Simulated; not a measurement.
## I(V) of Rh(111) + 3 layers Pt(111) / 4.0 Å vacuum / Rh(111)

Aim: the current through Rh(111) + 3 layers Pt(111) / 4.0 Å vacuum / Rh(111) against voltage, with the density solved under bias.

Calculated with an electronic-structure code; plane-wave DFT, PBE, PAW files; density and current solved under bias between two reservoirs (Landauer), atoms on ideal sites; PAW set soft_1, in the first sound run; inputs show where later runs differ.

**1. Set-up**

The cell holds 27 atoms: 24 Rh and 3 Pt. Cell: a = 2.689 Å, b = 2.689 Å, c = 73.423 Å, α = 90.0°, β = 90.0°, γ = 120.0°. It derives from Rh and Pt. Regions: left lead, 15 atoms (12 Rh and 3 Pt); right lead, 12 atoms (12 Rh). Vacuum lies along c.

**2. Under bias**

The density is solved on a 8×8 mesh with one point along the slab's normal, since vacuum closes the cell; the transmission takes a finer 18×18 mesh, because tunnelling weighs small parts of the zone. The current is taken at 300 K, and the energy step of 0.036 eV resolves that Fermi function; the density is filled with the wider smearing of 0.1 eV, which the coarser mesh needs. The outer part of each lead acts as a reservoir. Both signs of the bias are run because the two electrodes differ.

input.yaml reads:

```yaml
crystal:
  lattice:
    - [2.6891977995, 0.0, 0.0]
    - [-1.3445988998, 2.3289136102, 0.0]
    - [0.0, 0.0, 73.4232154108]
  atoms:
    - { symbol: Rh, position: [0.0, 0.0, 0.0953376934] }
    - { symbol: Rh, position: [0.3333333333, 0.6666666667, 0.1252426873] }
    - { symbol: Rh, position: [0.6666666667, 0.3333333333, 0.1551476812] }
    - { symbol: Rh, position: [0.0, 0.0, 0.1850526751] }
    - { symbol: Rh, position: [0.3333333333, 0.6666666667, 0.214957669] }
    - { symbol: Rh, position: [0.6666666667, 0.3333333333, 0.2448626629] }
    - { symbol: Rh, position: [0.0, 0.0, 0.2747676568] }
    - { symbol: Rh, position: [0.3333333333, 0.6666666667, 0.3046726507] }
    - { symbol: Rh, position: [0.6666666667, 0.3333333333, 0.3345776446] }
    - { symbol: Rh, position: [0.0, 0.0, 0.3644826385] }
    - { symbol: Rh, position: [0.3333333333, 0.6666666667, 0.3943876324] }
    - { symbol: Rh, position: [0.6666666667, 0.3333333333, 0.4242926263] }
    - { symbol: Pt, position: [0.0, 0.0, 0.4556418369] }
    - { symbol: Pt, position: [0.3333333333, 0.6666666667, 0.4884352644] }
    - { symbol: Pt, position: [0.6666666667, 0.3333333333, 0.5212286918] }
    - { symbol: Rh, position: [0.3333333333, 0.6666666667, 0.5757073737] }
    - { symbol: Rh, position: [0.6666666667, 0.3333333333, 0.6056123676] }
    - { symbol: Rh, position: [0.0, 0.0, 0.6355173615] }
    - { symbol: Rh, position: [0.3333333333, 0.6666666667, 0.6654223554] }
    - { symbol: Rh, position: [0.6666666667, 0.3333333333, 0.6953273493] }
    - { symbol: Rh, position: [0.0, 0.0, 0.7252323432] }
    - { symbol: Rh, position: [0.3333333333, 0.6666666667, 0.7551373371] }
    - { symbol: Rh, position: [0.6666666667, 0.3333333333, 0.785042331] }
    - { symbol: Rh, position: [0.0, 0.0, 0.8149473249] }
    - { symbol: Rh, position: [0.3333333333, 0.6666666667, 0.8448523188] }
    - { symbol: Rh, position: [0.6666666667, 0.3333333333, 0.8747573127] }
    - { symbol: Rh, position: [0.0, 0.0, 0.9046623066] }
kpoints:
  mp_grid: { grid: [8, 8, 1] }
hamiltonian:
  xc: pbe
  pseudopotentials: { kind: paw, paw: { folder: soft_1 } }
scf:
  occupations: { method: fermi_dirac, width: 0.1 }
  max_iter: 80
output:
  current_voltage:
    leads: [[5, 6], [20, 21]]
    bias: [0.5, -0.5, 1.0, -1.0]
    kmesh: [18, 18]
    de: 0.036
    electrode_ends: [14, 15]
  write_potential: true
  write_density: true
  volumetric_format: npy
  elf: true
```

Launch:

```
$ dft run input.yaml --threads 4 --pin off --max-ram 15360MiB --backend cpu --events-out ev --progress --plain --runs-dir out
```

Numbers of over 12 decimals in the logs are rounded to 6 here.

What it wrote:

```text
Engine: dft, aarch64-unknown-linux-gnu
Pseudopotentials: kind: paw
Pseudopotential: Rh, paw, valence charge 17, recommended cutoff 420 eV (normal), soft_1/Rh.paw
Pseudopotential: Pt, paw, valence charge 18, recommended cutoff 420 eV (normal), soft_1/Pt.paw
Functional definition: PBE
  parameter kappa = 0.804
  parameter beta = 0.066725
  exchange = pbe_x(kappa = kappa, mu = beta*pi^2/3)
  correlation = pbe_c(beta = beta)
Crystal: 27 atoms, lattice volume = 459.843 Å³
Basis set: ecut = 420 eV, 9119 PW (Γ)
Bands: 278, of which v1, the nominal top of the filled ones, is band 231 counted from 1 (230 counted from 0)
Symmetry: 6 space group operations
Space group: P3m1 (ITA 156), of the structure as read, at distance tolerance 7.7e-5 Å
k-points: 10 of 64 (time reversal used)
Non-local potential: Rh, projectors of the file, l = 0: 3, l = 1: 2, l = 2: 2, l = 3: 1
Non-local potential: Pt, projectors of the file, l = 0: 3, l = 1: 2, l = 2: 2, l = 3: 1
PAW form: soft (Blöchl's): semilocal exchange-correlation on the pseudo side does not see the compensation charge
PAW one-centre angular grid: Rh, 590 points (default); XC on 64 Gauss nodes
PAW one-centre angular grid: Pt, 590 points (default); XC on 64 Gauss nodes
Initial wavefunctions: pseudopotential atomic-orbital guess
Functional: x = pbe(κ = 0.804, μ = 0.219515), c = pbe(β = 0.066725)
SCF iter   1: F=—  HF=-191256.322687 eV  |F-HF|=—  |Δ(HF+E_count)|=         —  Δρ=1.05e-1  dr2=1.64e3  ethr=3.10e-3  ⟨swp⟩=6.0  Hψ=9391  notcnv=0  defer=64
preconditioner: auto → LDOS  [metal: Δε(μ)=0.003 eV  Ē_g=6.485 eV  σ=0.100 eV  W_gap=0.01  n_scr=116 (ndim 8)  ℏωp=27.2 eV  f_vac=0.164  D(μ)=40.36/eV (n_scr^D=506)  β→1.0]
SCF iter   2: F=—  HF=-191258.203680 eV  |F-HF|=—  |Δ(HF+E_count)|=    1.88e0  Δρ=1.11e-1  dr2=2.28e2  ethr=3.10e-3  ⟨swp⟩=3.0  Hψ=7022  notcnv=0  defer=124
SCF iter   3: F=—  HF=-191242.086068 eV  |F-HF|=—  |Δ(HF+E_count)|=    1.61e1  Δρ=1.10e-2  dr2=1.27e1  ethr=3.10e-3  ⟨swp⟩=2.2  Hψ=5773  notcnv=0  defer=152
SCF iter   4: F=—  HF=-191241.996924 eV  |F-HF|=—  |Δ(HF+E_count)|=   8.91e-2  Δρ=2.88e-3  dr2=2.45e-1  ethr=2.74e-3  ⟨swp⟩=1.7  Hψ=2855  notcnv=0  defer=142
SCF iter   5: F=—  HF=-191241.942193 eV  |F-HF|=—  |Δ(HF+E_count)|=   5.47e-2  Δρ=1.05e-3  dr2=1.13e-2  ethr=5.31e-5  ⟨swp⟩=2.6  Hψ=4180  notcnv=0  defer=142
SCF iter   6: F=—  HF=-191241.943007 eV  |F-HF|=—  |Δ(HF+E_count)|=   8.15e-4  Δρ=4.44e-4  dr2=5.76e-3  ethr=2.45e-6  ⟨swp⟩=2.2  Hψ=4154  notcnv=0  defer=142
SCF iter   7: F=—  HF=-191241.943164 eV  |F-HF|=—  |Δ(HF+E_count)|=   1.57e-4  Δρ=2.63e-4  dr2=1.34e-3  ethr=1.25e-6  ⟨swp⟩=2.0  Hψ=3879  notcnv=0  defer=142
SCF iter   8: F=—  HF=-191241.943070 eV  |F-HF|=—  |Δ(HF+E_count)|=   9.42e-5  Δρ=1.14e-4  dr2=2.10e-4  ethr=2.90e-7  ⟨swp⟩=2.1  Hψ=3966  notcnv=0  defer=142
SCF iter   9: F=—  HF=-191241.942942 eV  |F-HF|=—  |Δ(HF+E_count)|=   1.28e-4  Δρ=3.14e-5  dr2=2.66e-5  ethr=4.54e-8  ⟨swp⟩=2.9  Hψ=4487  notcnv=0  defer=142
SCF iter  10: F=—  HF=-191241.942697 eV  |F-HF|=—  |Δ(HF+E_count)|=   2.44e-4  Δρ=1.81e-5  dr2=4.75e-6  ethr=5.75e-9  ⟨swp⟩=2.3  Hψ=4153  notcnv=0  defer=142
SCF iter  11: F=—  HF=-191241.942698 eV  |F-HF|=—  |Δ(HF+E_count)|=   9.92e-8  Δρ=6.16e-6  dr2=1.07e-6  ethr=1.03e-9  ⟨swp⟩=2.2  Hψ=3839  notcnv=0  defer=142
SCF iter  12: F=—  HF=-191241.942698 eV  |F-HF|=—  |Δ(HF+E_count)|=   3.46e-8  Δρ=2.68e-6  dr2=1.52e-7  ethr=2.32e-10  ⟨swp⟩=2.0  Hψ=3859  notcnv=0  defer=142
SCF iter  13: F=-191241.942698 eV  HF=-191241.942698 eV  |F-HF|=2.54e-8  |Δ(HF+E_count)|=   1.63e-9  Δρ=8.38e-7  dr2=2.67e-8  ethr=2.16e-11  ⟨swp⟩=11.9  Hψ=7811  notcnv=0
SCF 1 converged in 13 iterations: F = -191241.942698 eV  dr2 = 2.67e-8
  greatest PAW one-centre occupation: 1.000 electrons in one spin orbital (limit 2), on the Pt atom at site 12 (counted from 0), in its partial waves of l = 0
bias +0 V, iteration  1: dr2 5.42e-2 eV, mean Fermi level 17.4396 eV
bias +0 V, iteration  2: dr2 3.89e-3 eV, mean Fermi level 17.4385 eV
bias +0 V, iteration  3: dr2 7.23e-4 eV, mean Fermi level 17.4380 eV
bias +0 V, iteration  4: dr2 3.33e-5 eV, mean Fermi level 17.4404 eV
bias +0 V, iteration  5: dr2 8.54e-6 eV, mean Fermi level 17.4415 eV
bias +0 V, iteration  6: dr2 8.44e-7 eV, mean Fermi level 17.4416 eV
bias +0 V, iteration  7: dr2 9.42e-8 eV, mean Fermi level 17.4417 eV
bias +0.5 V, iteration  1: dr2 2.76e3 eV, mean Fermi level 17.4085 eV
bias +0.5 V, iteration  2: dr2 5.55e2 eV, mean Fermi level 17.4282 eV
bias +0.5 V, iteration  3: dr2 2.22e1 eV, mean Fermi level 17.4139 eV
bias +0.5 V, iteration  4: dr2 3.25e-2 eV, mean Fermi level 17.4188 eV
bias +0.5 V, iteration  5: dr2 1.46e-2 eV, mean Fermi level 17.4206 eV
bias +0.5 V, iteration  6: dr2 9.71e-4 eV, mean Fermi level 17.4206 eV
bias +0.5 V, iteration  7: dr2 9.38e-4 eV, mean Fermi level 17.4206 eV
bias +0.5 V, iteration  8: dr2 1.25e-5 eV, mean Fermi level 17.4204 eV
bias +0.5 V, iteration  9: dr2 3.26e-6 eV, mean Fermi level 17.4205 eV
bias +0.5 V, iteration 10: dr2 1.11e-6 eV, mean Fermi level 17.4205 eV
bias +0.5 V, iteration 11: dr2 1.21e-7 eV, mean Fermi level 17.4205 eV
bias +0.5 V, iteration 12: dr2 3.29e-8 eV, mean Fermi level 17.4205 eV
bias -0.5 V, iteration  1: dr2 8.11e-2 eV, mean Fermi level 17.4624 eV
bias -0.5 V, iteration  2: dr2 2.95e-3 eV, mean Fermi level 17.4649 eV
bias -0.5 V, iteration  3: dr2 7.97e-5 eV, mean Fermi level 17.4645 eV
bias -0.5 V, iteration  4: dr2 1.48e-5 eV, mean Fermi level 17.4642 eV
bias -0.5 V, iteration  5: dr2 3.90e-6 eV, mean Fermi level 17.4643 eV
bias -0.5 V, iteration  6: dr2 1.16e-6 eV, mean Fermi level 17.4643 eV
bias -0.5 V, iteration  7: dr2 2.43e-7 eV, mean Fermi level 17.4643 eV
bias -0.5 V, iteration  8: dr2 7.18e-9 eV, mean Fermi level 17.4643 eV
bias +1 V, iteration  1: dr2 2.96e-1 eV, mean Fermi level 17.3975 eV
bias +1 V, iteration  2: dr2 1.67e-1 eV, mean Fermi level 17.3978 eV
bias +1 V, iteration  3: dr2 1.01e-2 eV, mean Fermi level 17.3994 eV
bias +1 V, iteration  4: dr2 9.40e-4 eV, mean Fermi level 17.3996 eV
bias +1 V, iteration  5: dr2 3.02e-4 eV, mean Fermi level 17.3983 eV
bias +1 V, iteration  6: dr2 2.31e-5 eV, mean Fermi level 17.3988 eV
bias +1 V, iteration  7: dr2 4.24e-6 eV, mean Fermi level 17.3988 eV
bias +1 V, iteration  8: dr2 1.49e-6 eV, mean Fermi level 17.3987 eV
bias +1 V, iteration  9: dr2 4.98e-7 eV, mean Fermi level 17.3988 eV
bias +1 V, iteration 10: dr2 4.65e-8 eV, mean Fermi level 17.3988 eV
bias -1 V, iteration  1: dr2 9.75e-1 eV, mean Fermi level 17.4866 eV
bias -1 V, iteration  2: dr2 5.36e-2 eV, mean Fermi level 17.4903 eV
bias -1 V, iteration  3: dr2 1.10e-2 eV, mean Fermi level 17.4901 eV
bias -1 V, iteration  4: dr2 3.75e-4 eV, mean Fermi level 17.4889 eV
bias -1 V, iteration  5: dr2 4.18e-5 eV, mean Fermi level 17.4893 eV
bias -1 V, iteration  6: dr2 7.57e-6 eV, mean Fermi level 17.4894 eV
bias -1 V, iteration  7: dr2 3.19e-7 eV, mean Fermi level 17.4894 eV
bias -1 V, iteration  8: dr2 3.49e-8 eV, mean Fermi level 17.4894 eV
transmission: 194 of 1924 steps passed
transmission: 387 of 1924 steps passed
[...]
transmission: 1924 of 1924 steps passed
WARN: The output density's exchange-correlation potential varies sharply where the density is thin. Do not read a vacuum level from v_tot or v_xc, or from such a field of the output density. On a cell that repeats whose density bears no net charge and no dipole along the vacuum's axis use v_es (v_loc + v_h of the components); under efield.dipole_correction with no amplitude use v_es + v_field, which holds any externa [...]
SCF converged after 13 iterations
Free energy (F): -191241.942698 eV
Harris-Foulkes:  -191241.942698 eV  (|F-HF|=2.54e-8)
Internal energy: -191240.517336 eV  (E = F + TS)
E sigma→0 (E₀):  -191241.230017 eV
Entropy (-TS):   -1.425362 eV (-52.791 meV/atom)
Fermi energy:    17.438320 eV
--- Per-component energies (eV) ---
  E_band       = -4741.031752
  E_kinetic    = 14687.285469
  E_local      = -890075.885478  (includes V_loc(G=0)·N_el)
  E_nonlocal   = 7772.688146
  E_hartree    = 438827.730533
  E_xc         = -5538.933061
  E_vxc        = -6890.051483  (∫ρ·V_xc dr)
  E_paw        = -114933.306902  (= ΣΔE_a)
  E_vpaw       = -7890.445419  (= ΣTr[D̂ρ^β])
  E_aug_tail   = 0.005424  (compensation charges beyond the density's cutoff)
  E_ewald      = 358019.898535
  E_smearing   = -1.425362  (= −TS)
  E_closure    = -0.000000  (closes the sum)
  Σ components = -191241.942698   (vs F -191241.942698, Δ=0.00e0)
--- Band table (eV; the first three rows and the last of 10) ---
  k-point 0: bands = [... 227 lower, 16.4190, 16.4284, 16.4284, 16.4907, 16.4907, 16.5173, 16.5173, 16.5844, ... 43 higher]
  k-point 1: bands = [... 227 lower, 16.2434, 16.2760, 16.3394, 16.3711, 16.3971, 16.4597, 16.4725, 16.5214, ... 43 higher]
  k-point 2: bands = [... 227 lower, 16.4105, 16.4664, 16.4697, 16.5332, 16.6014, 16.6048, 16.7283, 16.7320, ... 43 higher]
  k-point 9: bands = [... 227 lower, 17.5905, 17.6268, 17.6406, 17.6506, 17.7630, 17.7641, 17.7775, 17.7848, ... 43 higher]
--- Current–voltage curve ---
  leads      : [5, 6] from 7.00 to 31.15 and [20, 21] from 42.27 to 66.42 Å, reservoirs outside 22.37 and 51.05
  electrodes : end at 38.27 and 42.27 Å
  density    : 292 bands, filled at a thermal energy of 1.000e-1 eV; current at 300 K
  bias (V)   current (A)   every other point   every other energy   edges, levels   drop (V)   electrons moved   misfit (meV)   iterations
        +0      0.0000e0            0.0000e0             0.0000e0        0.0000e0     +0.000            0.00e0           26.9   7
      +0.5     1.0348e-5           1.0249e-5            1.0359e-5       3.4070e-8     +0.461           7.97e-3           28.0   12
      -0.5    -8.8226e-6          -8.9379e-6           -8.8185e-6       9.9810e-9     -0.464          -8.10e-3           26.2   8
        +1     1.8743e-5           1.9131e-5            1.8739e-5       9.4060e-9     +0.922           1.59e-2           30.4   10
        -1    -1.6801e-5          -1.6946e-5           -1.6837e-5       1.4296e-8     -0.920          -1.52e-2           24.4   8
  At 0 V the conductance is 1.9141e-5 S, 3.0563e14 S/m².
```

Run time: 18 min. Hardware: 4 threads of Arm Neoverse V1, shared host; peak memory 3.6 GiB.

Numbers from this step:

```yaml
free_energy: -191241.9427 eV
energy_at_zero_smearing: -191241.2300 eV
fermi_energy: 17.44 eV
conductance_at_0_v: 3.06e14 S/m²
conductance_at_0_v_per_cell: 0.2470 G₀
current_at_0p5_v: 1.03e-5 A
voltage_drop_at_0p5_v: 0.4613 V
current_at_minus_0p5_v: -8.82e-6 A
voltage_drop_at_minus_0p5_v: -0.4642 V
current_at_1_v: 1.87e-5 A
voltage_drop_at_1_v: 0.9218 V
current_at_minus_1_v: -1.68e-5 A
voltage_drop_at_minus_1_v: -0.9201 V
cell_area: 6.263 Å²
i_v_at_the_lowest_positive_bias_per_cell: 0.2671 G₀
```

Cell area 6.263 Å². Current through one cell, I against bias:

```csv
bias (V),"current through one cell, I (μA)"
-1.000,-16.8
-0.500,-8.82
0.000,0
0.500,10.3
1.000,18.7
```

Curves for up to five of the biases; the window between the two Fermi levels is ±V/2. Transmission per spin, zone mean against energy, zero at the mean Fermi level; read off at these points:

```csv
energy (eV),0 V,0.5 V,-0.5 V,1 V,-1 V
-0.792,-,-,-,0.295,0.249
-0.720,-,-,-,0.283,0.257
-0.648,-,-,-,0.238,0.244
-0.612,-,-,-,0.240,0.255
-0.540,-,0.285,0.225,0.284,0.239
-0.468,-,0.286,0.281,0.308,0.225
-0.396,-,0.285,0.256,0.284,0.219
-0.360,-,0.307,0.259,0.281,0.226
-0.288,0.287,0.351,0.253,0.285,0.286
-0.216,0.248,0.305,0.258,0.276,0.250
-0.144,0.256,0.313,0.252,0.311,0.217
-0.108,0.257,0.297,0.262,0.317,0.208
-0.036,0.244,0.266,0.236,0.307,0.232
0.000,0.245,0.261,0.234,0.258,0.216
0.036,0.248,0.248,0.220,0.255,0.209
0.108,0.233,0.245,0.208,0.218,0.224
0.144,0.227,0.242,0.202,0.201,0.214
0.180,0.235,0.231,0.196,0.185,0.197
0.216,0.220,0.215,0.202,0.167,0.189
0.288,0.207,0.201,0.217,0.165,0.186
0.360,-,0.191,0.228,0.172,0.204
0.396,-,0.193,0.211,0.166,0.189
0.468,-,0.185,0.204,0.163,0.200
0.540,-,0.175,0.197,0.176,0.219
0.612,-,-,-,0.181,0.218
0.648,-,-,-,0.183,0.223
0.720,-,-,-,0.188,0.220
0.792,-,-,-,0.188,0.220
```

Open channels of the leads at 0 V, zone mean against energy, zero at the Fermi level:

```csv
energy (eV),channels left,channels right
-0.288,1.74,1.74
-0.252,1.69,1.69
-0.216,1.69,1.69
-0.180,1.63,1.63
-0.144,1.63,1.63
-0.108,1.69,1.69
-0.072,1.65,1.65
-0.036,1.74,1.74
0.000,1.78,1.78
0.036,1.80,1.78
0.072,1.87,1.83
0.108,1.94,1.91
0.144,1.96,1.96
0.180,1.89,1.89
0.216,1.96,1.96
0.252,1.93,1.93
0.288,1.96,1.98
```

Hartree potential energy less that at 0 V, planar mean against z:

```csv
z (Å),0.5 V (eV),-0.5 V (eV),1 V (eV),-1 V (eV)
0,-0.0246,0.0184,-0.0451,0.0443
5,0.204,-0.206,0.409,-0.405
10,0.227,-0.226,0.454,-0.448
15,0.218,-0.218,0.437,-0.432
20,0.219,-0.218,0.438,-0.430
25,0.210,-0.211,0.423,-0.418
30,0.202,-0.201,0.403,-0.397
35,0.195,-0.203,0.387,-0.403
40,0.0388,-0.0358,0.0681,-0.0799
45,-0.253,0.257,-0.503,0.510
50,-0.244,0.249,-0.486,0.493
55,-0.257,0.259,-0.515,0.517
60,-0.269,0.270,-0.539,0.543
65,-0.270,0.272,-0.542,0.546
70,-0.183,0.179,-0.362,0.362
```

ELF in the ca plane at fractional y = 0.000, with atoms of Rh and Pt within 0.2 Å of it. It is the smooth field of the valence electrons, not physical close to the nuclei.

Ten even steps from '0' (0.06) to '9' (0.75), each cell a mean:
```
22222589852222211222223577763222221112333210
22222367632222222222223466642223322122333210
34322233322234322234322334432234432223443210
45422222222255322245422233322245542234554310
34422222222244322244422233322235542234554210
23222356422223222223222355542233332223333210
22222588742222222222223577753222221112333210
22322699852332211222233577763223321012333210
```
Columns run along c (16.0 Å, from fractional 0.33 to 0.55 of the cell), rows up along a (2.7 Å). Atoms in or near the plane, at fractional coordinates: Rh at (0.36, 0.00), Pt at (0.46, 0.00).

Electrostatic potential energy in the ca plane at fractional y = 0.000, with atoms of Rh and Pt within 0.2 Å of it. With pseudopotentials it is smooth inside the atoms' cores, unlike the true potential.

Values in eV, 5 rows by 16 columns, each cell a mean:
```
 16  11 -42  -8  16  18  18  17  -9 -43  10  16  19  18  17  22
  1  15   0  12   5  10   8   7  12  -2  16   0  13   8   5  21
 -9  15  14  17  -3   5   2   0  17  14  17  -9   9   3  -3  21
  8  14 -16   6  10  14  13  11   5 -19  15   8  16  13  10  22
 18  10 -47 -13  18  19  19  18 -14 -48   8  17  20  19  19  22
```
Columns run along c (16.0 Å, from fractional 0.33 to 0.55 of the cell; values clipped at the 3rd and 97th percentile), rows up along a (2.7 Å). Atoms in or near the plane, at fractional coordinates: Rh at (0.36, 0.00), Pt at (0.46, 0.00).

Valence density in the ca plane at fractional y = 0.000, with atoms of Rh and Pt within 0.2 Å of it. It is the smooth field of the valence electrons, not physical close to the nuclei.

Ten steps, logarithmic in the rise over the least value, from '0' (0 e/Å³) to '9' (14 e/Å³), each cell a mean:
```
22223689863222211122223689863222221112221100
33322477642233222233222467753223332123332100
44422344422344422344422345432234542224543100
55432222222355432355432223222245643234654200
45432233322345432345422233322235543234553200
33322366532233322234322356642234432223442100
22223589852222211222223588863222321112322100
22223699963222111122223689973222221112221100
```
Columns run along c (16.0 Å, from fractional 0.33 to 0.55 of the cell), rows up along a (2.7 Å). Atoms in or near the plane, at fractional coordinates: Rh at (0.36, 0.00), Pt at (0.46, 0.00).

The biased cycles converged, and the potential of a lead differs from one period to the next by at most 30 meV, within some hundredths of an eV as wanted.

By hand: at 1 V the transmission averages 0.243 per spin between −V/2 and V/2, so I ≈ G0 T V = 7.748×10⁻⁵ S × 0.243 × 1 V = 1.9e-5 A, against 1.9e-5 A from the program's sum.

**3. Differences of the sweep**

This step: plane-wave DFT, PBE, PAW files; density and current solved under bias between two reservoirs (Landauer), differences of the sweep; PAW set soft_1.

Table of dI/dV by differences by bias:

```csv
bias (V),dI/dV by differences (G0 a cell)
-0.750,0.206
-0.250,0.228
0.250,0.267
0.750,0.217
```

Rectification, by row:

```csv
|V| (V),I(+V) / |I(-V)|
0.5,1.173
1,1.116
```

[end of part 1 of 2]

[Logs are printed without paths, hosts, clocks, repeated set-up lines and the standing remarks that a program may print on its own settings, such as how far it seeks lower states.]

[Hosts, paths, dates, database ids (printed as entryN), source tags and the programs' standing remarks are cut or masked in the printed files.]
